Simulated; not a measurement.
# N2, between Al atomic chains under bias

Is the junction ohmic, and where does the voltage drop?

Program: an electronic-structure code. Level of theory: DFT PBE, plane waves, PAW; relaxation of a junction, electrodes held but for their tips, in the first sound run; inputs show where later runs differ. Results are calculated unless marked as measured.

### 1. Set-up

The cell holds 36 atoms: 34 Al and 2 N. Its edges and angles: a = 6.000 Å, b = 6.000 Å, c = 96.090 Å, α = 90.0°, β = 90.0°, γ = 90.0°. Electrodes: Al atomic chain; the apex atoms were set 4.970 Å apart. Regions: lower lead, 17 atoms (17 Al); bridge, 2 atoms (2 N); upper lead, 17 atoms (17 Al). Vacuum lies along a, b and c.

### 2. Relaxation of the scattering region

The bridge and the electrodes' tips relax, while 30 atoms stay at the lead's spacing, so that the ends still repeat as a lead. The cutoff is set under the files' recommended one to save time.

File input.yaml:

```yaml
crystal:
  lattice:
    - [6.0, 0.0, 0.0]
    - [0.0, 6.0, 0.0]
    - [0.0, 0.0, 96.09]
  atoms:
    - { symbol: Al, position: [0.5, 0.5, 0.0] }
    - { symbol: Al, position: [0.5, 0.5, 0.025080654] }
    - { symbol: Al, position: [0.5, 0.5, 0.050161307] }
    - { symbol: Al, position: [0.5, 0.5, 0.075241961] }
    - { symbol: Al, position: [0.5, 0.5, 0.100322614] }
    - { symbol: Al, position: [0.5, 0.5, 0.125403268] }
    - { symbol: Al, position: [0.5, 0.5, 0.150483921] }
    - { symbol: Al, position: [0.5, 0.5, 0.175564575] }
    - { symbol: Al, position: [0.5, 0.5, 0.200645228] }
    - { symbol: Al, position: [0.5, 0.5, 0.225725882] }
    - { symbol: Al, position: [0.5, 0.5, 0.250806536] }
    - { symbol: Al, position: [0.5, 0.5, 0.275887189] }
    - { symbol: Al, position: [0.5, 0.5, 0.300967843] }
    - { symbol: Al, position: [0.5, 0.5, 0.326048496] }
    - { symbol: Al, position: [0.5, 0.5, 0.35112915] }
    - { symbol: Al, position: [0.5, 0.5, 0.376209803] }
    - { symbol: Al, position: [0.5, 0.5, 0.401290457] }
    - { symbol: "N", position: [0.5, 0.5, 0.421271724] }
    - { symbol: "N", position: [0.5, 0.5, 0.433031533] }
    - { symbol: Al, position: [0.5, 0.5, 0.4530128] }
    - { symbol: Al, position: [0.5, 0.5, 0.478093454] }
    - { symbol: Al, position: [0.5, 0.5, 0.503174108] }
    - { symbol: Al, position: [0.5, 0.5, 0.528254761] }
    - { symbol: Al, position: [0.5, 0.5, 0.553335415] }
    - { symbol: Al, position: [0.5, 0.5, 0.578416068] }
    - { symbol: Al, position: [0.5, 0.5, 0.603496722] }
    - { symbol: Al, position: [0.5, 0.5, 0.628577375] }
    - { symbol: Al, position: [0.5, 0.5, 0.653658029] }
    - { symbol: Al, position: [0.5, 0.5, 0.678738682] }
    - { symbol: Al, position: [0.5, 0.5, 0.703819336] }
    - { symbol: Al, position: [0.5, 0.5, 0.72889999] }
    - { symbol: Al, position: [0.5, 0.5, 0.753980643] }
    - { symbol: Al, position: [0.5, 0.5, 0.779061297] }
    - { symbol: Al, position: [0.5, 0.5, 0.80414195] }
    - { symbol: Al, position: [0.5, 0.5, 0.829222604] }
    - { symbol: Al, position: [0.5, 0.5, 0.854303257] }
kpoints:
  mp_grid: { grid: [1, 1, 1] }
scf:
  occupations: { method: fermi_dirac, width: 0.1 }
hamiltonian:
  xc: pbe
relax:
  constraints:
    - { sites: [0, 1, 2, 3, 4, 5, 6, 7, 8, 9, 10, 11, 12, 13, 14, 21, 22, 23, 24, 25, 26, 27, 28, 29, 30, 31, 32, 33, 34, 35] }
  f_tol: 0.07
  max_steps: 30
basis:
  ecutwfc: "340 eV"
```

Launch:

```bash
$ dft run input.yaml --threads 4 --pin off --max-ram 16384MiB --backend cpu --events-out ev --progress --plain --runs-dir out
```

Numbers of over 12 decimals in the logs are rounded to 6 here.

Log:

```text
Warning: basis.ecutwfc = 340 eV is below the records' recommended 420 eV, and the density's cutoff is lower with it unless basis.ecutrho_ratio is high enough to keep the records' density cutoff: compare with a run at a higher cutoff
Engine: dft, x86_64-unknown-linux-gnu
Pseudopotentials: kind: paw
Pseudopotential: Al, paw, valence charge 3, recommended cutoff 420 eV (normal), Al.paw
Pseudopotential: N, paw, valence charge 5, recommended cutoff 420 eV (normal), N.paw
Functional definition: PBE
  parameter kappa = 0.804
  parameter beta = 0.066725
  exchange = pbe_x(kappa = kappa, mu = beta*pi^2/3)
  correlation = pbe_c(beta = beta)
Crystal: 36 atoms, lattice volume = 3459.240 Å³
Basis set: ecut = 340 eV, 49013 PW (Γ), exchange–correlation on 80×80×1200 points (8 copies of the dense FFT grid, shifted against one another)
Bands: 92, of which v1, the nominal top of the filled ones, is band 56 counted from 1 (55 counted from 0)
Symmetry: 16 space group operations
Space group: P4/mmm (ITA 123), of the structure as read, at distance tolerance 1.5e-4 Å
k-points: 1
Non-local potential: Al, projectors of the file, l = 0: 2, l = 1: 2, l = 2: 1
Non-local potential: N, projectors of the file, l = 0: 2, l = 1: 2, l = 2: 1
PAW form: soft (Blöchl's): semilocal exchange-correlation on the pseudo side does not see the compensation charge
PAW one-centre angular grid: Al, 110 points (default); XC on 64 Gauss nodes
PAW one-centre angular grid: N, 110 points (default); XC on 64 Gauss nodes
Initial density: superposition of atomic densities (neutral atoms: chi_scale 0, normalization atom), corrected by the library's trained network
Initial wavefunctions: pseudopotential atomic-orbital guess
Functional: x = pbe(κ = 0.804, μ = 0.219515), c = pbe(β = 0.066725)
SCF iter   1: F=—  HF=-18970.074425 eV  |F-HF|=—  |Δ(HF+E_count)|=         —  Δρ=4.39e-3  dr2=1.88e1  ethr=1.77e-3  ⟨swp⟩=9.0  Hψ=546  notcnv=0
preconditioner: auto → LDOS  [metal: Δε(μ)=0.094 eV  Ē_g=4.223 eV  σ=0.100 eV  W_gap=0.22  n_scr=238 (ndim 8)  ℏωp=6.5 eV  f_vac=0.292  D(μ)=48.23/eV (n_scr^D=264)  β→1.0]
SCF iter   2: F=—  HF=-18969.831966 eV  |F-HF|=—  |Δ(HF+E_count)|=   2.42e-1  Δρ=1.73e-3  dr2=8.73e-1  ethr=1.77e-3  ⟨swp⟩=3.0  Hψ=162  notcnv=0
SCF iter   3: F=—  HF=-18969.840919 eV  |F-HF|=—  |Δ(HF+E_count)|=   8.95e-3  Δρ=8.22e-4  dr2=1.31e-1  ethr=7.79e-4  ⟨swp⟩=3.0  Hψ=148  notcnv=0
SCF iter   4: F=—  HF=-18969.836086 eV  |F-HF|=—  |Δ(HF+E_count)|=   4.83e-3  Δρ=2.64e-4  dr2=1.73e-2  ethr=1.17e-4  ⟨swp⟩=1.0  Hψ=92  notcnv=0
SCF iter   5: F=—  HF=-18969.835508 eV  |F-HF|=—  |Δ(HF+E_count)|=   5.77e-4  Δρ=1.71e-4  dr2=5.77e-3  ethr=1.54e-5  ⟨swp⟩=2.0  Hψ=130  notcnv=0
SCF iter   6: F=—  HF=-18969.835205 eV  |F-HF|=—  |Δ(HF+E_count)|=   3.03e-4  Δρ=3.27e-5  dr2=3.88e-4  ethr=5.15e-6  ⟨swp⟩=2.0  Hψ=94  notcnv=0
SCF iter   7: F=-18969.835133 eV  HF=-18969.835224 eV  |F-HF|=9.10e-5  |Δ(HF+E_count)|=   1.87e-5  Δρ=1.20e-5  dr2=9.95e-5  ethr=8.93e-8  ⟨swp⟩=4.0  Hψ=323  notcnv=0
smearing: bands 55 to 56 share 2.229 electrons (they would hold 2.000 with every lower band full and every higher one empty; bands counted from 0; each is filled to between 0.5573 and 0.5573 of a full level; at each k-point the levels lie within 2.0e-10 eV, against a smearing width of 0.1000 eV). The entropy term TS of this state is 1.7211 eV
SCF 1 converged in 7 iterations: F = -18969.835133 eV  dr2 = 9.95e-5
  greatest PAW one-centre occupation: 0.816 electrons in one spin orbital (limit 2), on the N atom at site 18 (counted from 0), in its partial waves of l = 0
relax step   1: F+E_penalty+E_count = -18969.83513300 eV  Δ(F+E_penalty+E_count) = +0.000e0 eV  max|allowed force component| = 8.939e0 eV/Å  Δτ_max = 0.0000 Å  (7 SCF iters, dr2 threshold 1.00e-4 eV, accepted)
Initial density: handed on by an earlier stage of this run
Initial wavefunctions: those handed on with the density
iter 1 solved again at ethr=2.88e-3 eV; its pass at ethr=3.10e-3 eV (dr2=3.23e0 eV) is discarded
SCF iter   1: F=—  HF=-18970.557828 eV  |F-HF|=—  |Δ(HF+E_count)|=         —  Δρ=4.31e-3  dr2=3.40e0  ethr=2.88e-3  ⟨swp⟩=1.0  Hψ=312  notcnv=0
preconditioner: auto → LDOS  [metal: Δε(μ)=0.118 eV  Ē_g=4.172 eV  σ=0.100 eV  W_gap=0.28  n_scr=238 (ndim 8)  ℏωp=6.5 eV  f_vac=0.359  D(μ)=51.72/eV (n_scr^D=290)  β→1.0]
SCF iter   2: F=—  HF=-18970.466676 eV  |F-HF|=—  |Δ(HF+E_count)|=   9.12e-2  Δρ=4.14e-3  dr2=6.03e0  ethr=2.88e-3  ⟨swp⟩=3.0  Hψ=101  notcnv=0
SCF iter   3: F=—  HF=-18970.363247 eV  |F-HF|=—  |Δ(HF+E_count)|=   1.03e-1  Δρ=7.02e-4  dr2=2.51e-1  ethr=2.88e-3  ⟨swp⟩=1.0  Hψ=106  notcnv=0
SCF iter   4: F=—  HF=-18970.359106 eV  |F-HF|=—  |Δ(HF+E_count)|=   4.14e-3  Δρ=2.83e-4  dr2=2.49e-2  ethr=2.24e-4  ⟨swp⟩=2.0  Hψ=93  notcnv=0
SCF iter   5: F=—  HF=-18970.357613 eV  |F-HF|=—  |Δ(HF+E_count)|=   1.49e-3  Δρ=5.01e-5  dr2=3.28e-4  ethr=2.23e-5  ⟨swp⟩=1.0  Hψ=92  notcnv=0
SCF iter   6: F=—  HF=-18970.357591 eV  |F-HF|=—  |Δ(HF+E_count)|=   2.20e-5  Δρ=2.49e-5  dr2=1.03e-4  ethr=2.93e-7  ⟨swp⟩=2.0  Hψ=155  notcnv=0
SCF iter   7: F=-18970.357565 eV  HF=-18970.357587 eV  |F-HF|=2.18e-5  |Δ(HF+E_count)|=   3.84e-6  Δρ=7.41e-6  dr2=2.37e-5  ethr=8.93e-8  ⟨swp⟩=2.0  Hψ=304  notcnv=0
smearing: bands 55 to 56 share 2.275 electrons (they would hold 2.000 with every lower band full and every higher one empty; bands counted from 0; each is filled to between 0.5688 and 0.5688 of a full level; at each k-point the levels lie within 7.3e-11 eV, against a smearing width of 0.1000 eV). The entropy term TS of this state is 1.7007 eV
SCF 2 converged in 7 iterations: F = -18970.357565 eV  dr2 = 2.37e-5
  greatest PAW one-centre occupation: 0.807 electrons in one spin orbital (limit 2), on the N atom at site 17 (counted from 0), in its partial waves of l = 0
relax step   2: F+E_penalty+E_count = -18970.35756547 eV  Δ(F+E_penalty+E_count) = -5.224e-1 eV  max|allowed force component| = 3.826e0 eV/Å  Δτ_max = 0.0411 Å  (7 SCF iters, dr2 threshold 1.00e-4 eV, accepted)
SCF iter   1: F=—  HF=-18971.416107 eV  |F-HF|=—  |Δ(HF+E_count)|=         —  Δρ=8.95e-3  dr2=1.43e1  ethr=3.10e-3  ⟨swp⟩=4.0  Hψ=257  notcnv=0
preconditioner: auto → LDOS  [metal: Δε(μ)=0.153 eV  Ē_g=4.196 eV  σ=0.100 eV  W_gap=0.36  n_scr=238 (ndim 8)  ℏωp=6.5 eV  f_vac=0.359  D(μ)=50.47/eV (n_scr^D=288)  β→1.0]
SCF iter   2: F=—  HF=-18973.408284 eV  |F-HF|=—  |Δ(HF+E_count)|=    1.99e0  Δρ=1.59e-2  dr2=9.16e1  ethr=3.10e-3  ⟨swp⟩=4.0  Hψ=212  notcnv=0  recentre
SCF iter   3: F=—  HF=-18970.523805 eV  |F-HF|=—  |Δ(HF+E_count)|=    2.88e0  Δρ=2.64e-3  dr2=1.59e0  ethr=3.10e-3  ⟨swp⟩=3.0  Hψ=252  notcnv=0
[...]
smearing: bands 55 to 56 share 2.369 electrons (they would hold 2.000 with every lower band full and every higher one empty; bands counted from 0; each is filled to between 0.5922 and 0.5922 of a full level; at each k-point the levels lie within 1.8e-10 eV, against a smearing width of 0.1000 eV). The entropy term TS of this state is 1.6993 eV
SCF 3 converged in 10 iterations: F = -18970.374893 eV  dr2 = 2.64e-5
  greatest PAW one-centre occupation: 0.807 electrons in one spin orbital (limit 2), on the N atom at site 18 (counted from 0), in its partial waves of l = 0
relax step   3: F+E_penalty+E_count = -18970.37489316 eV  Δ(F+E_penalty+E_count) = -1.733e-2 eV  max|allowed force component| = 3.021e0 eV/Å  Δτ_max = 0.1951 Å  (10 SCF iters, dr2 threshold 1.00e-4 eV, accepted)
[...]
relax step   4: F+E_penalty+E_count = -18970.65254932 eV  Δ(F+E_penalty+E_count) = -2.777e-1 eV  max|allowed force component| = 2.251e-1 eV/Å  Δτ_max = 0.1031 Å  (7 SCF iters, dr2 threshold 1.00e-4 eV, accepted)
SCF iter   1: F=—  HF=-18970.655599 eV  |F-HF|=—  |Δ(HF+E_count)|=         —  Δρ=3.83e-4  dr2=2.78e-2  ethr=1.21e-4  ⟨swp⟩=1.0  Hψ=114  notcnv=0
preconditioner: auto → LDOS  [metal: Δε(μ)=0.115 eV  Ē_g=4.142 eV  σ=0.100 eV  W_gap=0.28  n_scr=238 (ndim 8)  ℏωp=6.5 eV  f_vac=0.360  D(μ)=51.16/eV (n_scr^D=290)  β→1.0]
SCF iter   2: F=—  HF=-18970.654459 eV  |F-HF|=—  |Δ(HF+E_count)|=   1.14e-3  Δρ=2.34e-4  dr2=7.31e-3  ethr=2.48e-5  ⟨swp⟩=1.0  Hψ=106  notcnv=0
SCF iter   3: F=—  HF=-18970.654344 eV  |F-HF|=—  |Δ(HF+E_count)|=   1.15e-4  Δρ=4.08e-5  dr2=2.47e-4  ethr=6.53e-6  ⟨swp⟩=2.0  Hψ=132  notcnv=0
SCF iter   4: F=—  HF=-18970.654345 eV  |F-HF|=—  |Δ(HF+E_count)|=   9.05e-7  Δρ=7.21e-6  dr2=5.65e-6  ethr=2.20e-7  ⟨swp⟩=1.0  Hψ=92  notcnv=0
SCF iter   5: F=—  HF=-18970.653387 eV  |F-HF|=—  |Δ(HF+E_count)|=   9.59e-4  Δρ=2.98e-6  dr2=1.89e-6  ethr=5.04e-9  ⟨swp⟩=2.0  Hψ=168  notcnv=0
SCF iter   6: F=—  HF=-18970.653386 eV  |F-HF|=—  |Δ(HF+E_count)|=   3.88e-7  Δρ=1.02e-6  dr2=2.15e-7  ethr=1.69e-9  ⟨swp⟩=1.0  Hψ=92  notcnv=0
SCF iter   7: F=-18970.653386 eV  HF=-18970.653386 eV  |F-HF|=1.29e-8  |Δ(HF+E_count)|=   6.72e-9  Δρ=3.11e-7  dr2=1.67e-8  ethr=8.93e-11  ⟨swp⟩=5.0  Hψ=288  notcnv=0
smearing: bands 55 to 56 share 2.336 electrons (they would hold 2.000 with every lower band full and every higher one empty; bands counted from 0; each is filled to between 0.5840 and 0.5840 of a full level; at each k-point the levels lie within 1.8e-12 eV, against a smearing width of 0.1000 eV). The entropy term TS of this state is 1.6934 eV
SCF 5 converged in 7 iterations: F = -18970.653386 eV  dr2 = 1.67e-8
relax step   5: F+E_penalty+E_count = -18970.65338625 eV  Δ(F+E_penalty+E_count) = -8.369e-4 eV  max|allowed force component| = 1.456e-2 eV/Å  Δτ_max = 0.0041 Å  (7 SCF iters, accepted)
SCF converged after 7 iterations
Free energy (F): -18970.653386 eV
Harris-Foulkes:  -18970.653386 eV  (|F-HF|=1.29e-8)
Internal energy: -18968.959975 eV  (E = F + TS)
E sigma→0 (E₀):  -18969.806681 eV
Entropy (-TS):   -1.693411 eV (-47.039 meV/atom)
Fermi energy:    -1.706175 eV
--- Per-component energies (eV) ---
  E_band       = -612.707997
  E_kinetic    = 926.151497
  E_local      = -15151.112771  (includes V_loc(G=0)·N_el)
  E_nonlocal   = 473.899835
  E_hartree    = 7153.314957
  E_xc         = -1371.842792
  E_vxc        = -1001.196446  (∫ρ·V_xc dr)
  E_paw        = -16148.272860  (= ΣΔE_a)
  E_vpaw       = -167.082222  (= ΣTr[D̂ρ^β])
  E_aug_tail   = 0.000311  (compensation charges beyond the density's cutoff)
  E_ewald      = 5148.901846
  E_smearing   = -1.693411  (= −TS)
  E_closure    = -0.000000  (closes the sum)
  Σ components = -18970.653386   (vs F -18970.653386, Δ=0.00e0)
--- Forces (eV/Å), atoms counted from 1 ---
  atom   1  Al    -0.00000000    -0.00000000    -1.88744363
  atom   2  Al    -0.00000000    -0.00000000     1.26082125
  atom   3  Al    -0.00000000    -0.00000000     0.19957759
  atom   4  Al    -0.00000000     0.00000000     0.12374608
  atom   5  Al     0.00000000     0.00000000     0.12506208
  atom   6  Al     0.00000000     0.00000000     0.05693285
  atom   7  Al     0.00000000     0.00000000     0.02365461
  atom   8  Al     0.00000000    -0.00000000     0.01952492
  atom   9  Al     0.00000000     0.00000000     0.01197815
  atom  10  Al    -0.00000000     0.00000000     0.01101576
  atom  11  Al    -0.00000000     0.00000000     0.01725852
  atom  12  Al    -0.00000000     0.00000000     0.00606034
  atom  13  Al    -0.00000000     0.00000000     0.02936080
  atom  14  Al    -0.00000000    -0.00000000     0.11859460
  atom  15  Al     0.00000000    -0.00000000     0.47826516
  atom  16  Al    -0.00000000    -0.00000000    -0.00555576
  atom  17  Al     0.00000000    -0.00000000     0.00508314
  atom  18  N      0.00000000     0.00000000     0.01456108
  atom  19  N      0.00000000     0.00000000    -0.01456108
  atom  20  Al     0.00000000    -0.00000000    -0.00508314
  atom  21  Al    -0.00000000    -0.00000000     0.00555576
  atom  22  Al     0.00000000    -0.00000000    -0.47826516
  atom  23  Al    -0.00000000    -0.00000000    -0.11859460
  atom  24  Al    -0.00000000     0.00000000    -0.02936080
  atom  25  Al    -0.00000000     0.00000000    -0.00606034
  atom  26  Al    -0.00000000     0.00000000    -0.01725852
  atom  27  Al    -0.00000000     0.00000000    -0.01101576
  atom  28  Al     0.00000000     0.00000000    -0.01197815
  atom  29  Al     0.00000000    -0.00000000    -0.01952492
  atom  30  Al     0.00000000     0.00000000    -0.02365461
  atom  31  Al     0.00000000     0.00000000    -0.05693285
  atom  32  Al     0.00000000     0.00000000    -0.12506208
  atom  33  Al    -0.00000000     0.00000000    -0.12374608
  atom  34  Al    -0.00000000    -0.00000000    -0.19957759
  atom  35  Al    -0.00000000    -0.00000000    -1.26082125
  atom  36  Al    -0.00000000    -0.00000000     1.88744363
  max |Σ_I F_I| component: 2.22e-16 eV/Å
--- Relaxed structure (5 steps of the walk, 5 accepted, 0 SCFs on fresh bases) ---
  F+E_penalty+E_count = -18970.65338625 eV   max|allowed force component| = 1.456e-2 eV/Å
  atoms:
    - { symbol: Al, position: [0.5, 0.5, 1.6666668209507848e-10] }
    - { symbol: Al, position: [0.5, 0.5, 0.025081] }
    - { symbol: Al, position: [0.5, 0.5, 0.050161] }
    - { symbol: Al, position: [0.5, 0.5, 0.075242] }
    - { symbol: Al, position: [0.5, 0.5, 0.100323] }
    - { symbol: Al, position: [0.5, 0.5, 0.125403] }
    - { symbol: Al, position: [0.5, 0.5, 0.150484] }
    - { symbol: Al, position: [0.5, 0.5, 0.175565] }
    - { symbol: Al, position: [0.5, 0.5, 0.200645] }
    - { symbol: Al, position: [0.5, 0.5, 0.225726] }
    - { symbol: Al, position: [0.5, 0.5, 0.250807] }
    - { symbol: Al, position: [0.5, 0.5, 0.275887] }
    - { symbol: Al, position: [0.5, 0.5, 0.300968] }
    - { symbol: Al, position: [0.5, 0.5, 0.326048] }
    - { symbol: Al, position: [0.5, 0.5, 0.351129] }
    - { symbol: Al, position: [0.5, 0.5, 0.376810] }
    - { symbol: Al, position: [0.5, 0.5, 0.402718] }
    - { symbol: N, position: [0.5, 0.5, 0.420718] }
    - { symbol: N, position: [0.5, 0.5, 0.433586] }
    - { symbol: Al, position: [0.5, 0.5, 0.451585] }
    - { symbol: Al, position: [0.5, 0.5, 0.477493] }
    - { symbol: Al, position: [0.5, 0.5, 0.503174] }
    - { symbol: Al, position: [0.5, 0.5, 0.528255] }
    - { symbol: Al, position: [0.5, 0.5, 0.553335] }
    - { symbol: Al, position: [0.5, 0.5, 0.578416] }
    - { symbol: Al, position: [0.5, 0.5, 0.603497] }
    - { symbol: Al, position: [0.5, 0.5, 0.628577] }
    - { symbol: Al, position: [0.5, 0.5, 0.653658] }
    - { symbol: Al, position: [0.5, 0.5, 0.678739] }
    - { symbol: Al, position: [0.5, 0.5, 0.703819] }
    - { symbol: Al, position: [0.5, 0.5, 0.728900] }
    - { symbol: Al, position: [0.5, 0.5, 0.753981] }
    - { symbol: Al, position: [0.5, 0.5, 0.779061] }
    - { symbol: Al, position: [0.5, 0.5, 0.804142] }
    - { symbol: Al, position: [0.5, 0.5, 0.829223] }
    - { symbol: Al, position: [0.5, 0.5, 0.854303] }
```

It took 21 s on 4 threads of Intel Xeon Platinum 8375C at 2.90GHz (Ice Lake), shared host; peak memory 1.6 GiB; 74 s of CPU time.

The steps of the relaxation:

| step | energy less that of the first step (eV) | largest force component (eV/Å) |
| --- | --- | --- |
| 1 | 0.0000 | 8.9393 |
| 2 | -0.5224 | 3.8262 |
| 3 | -0.5398 | 3.0213 |
| 4 | -0.8174 | 0.2251 |
| 5 | -0.8183 | 0.0146 |

Forces are held to the 16 operations that the run works with; a distortion that breaks them can't arise in this run.

The atoms that moved most (Å):

| atom | dx | dy | dz | length |
| --- | --- | --- | --- | --- |
| Al17 | 0.000 | 0.000 | 0.137 | 0.137 |
| Al20 | 0.000 | 0.000 | -0.137 | 0.137 |
| Al16 | 0.000 | 0.000 | 0.058 | 0.058 |
| Al21 | 0.000 | 0.000 | -0.058 | 0.058 |
| N19 | 0.000 | 0.000 | 0.053 | 0.053 |
| N18 | 0.000 | 0.000 | -0.053 | 0.053 |

Numbers from this step:

```
energy at zero smearing : -18969.8067 eV
```

The largest force component on a free atom ends at 0.015 eV/Å, under the limit of 0.07. The apex atoms end 4.70 Å apart, and their nearest bridge atoms lie at 1.73 Å (Al–N) and 1.73 Å (Al–N).

(Part 1 of 2 ends here.)

[Logs are printed without paths, hosts, clocks, repeated set-up lines and the standing remarks that a program may print on its own settings, such as how far it seeks lower states.]

[Hosts, paths, dates, database ids (printed as entryN), source tags and the programs' standing remarks are cut or masked in the printed files.]
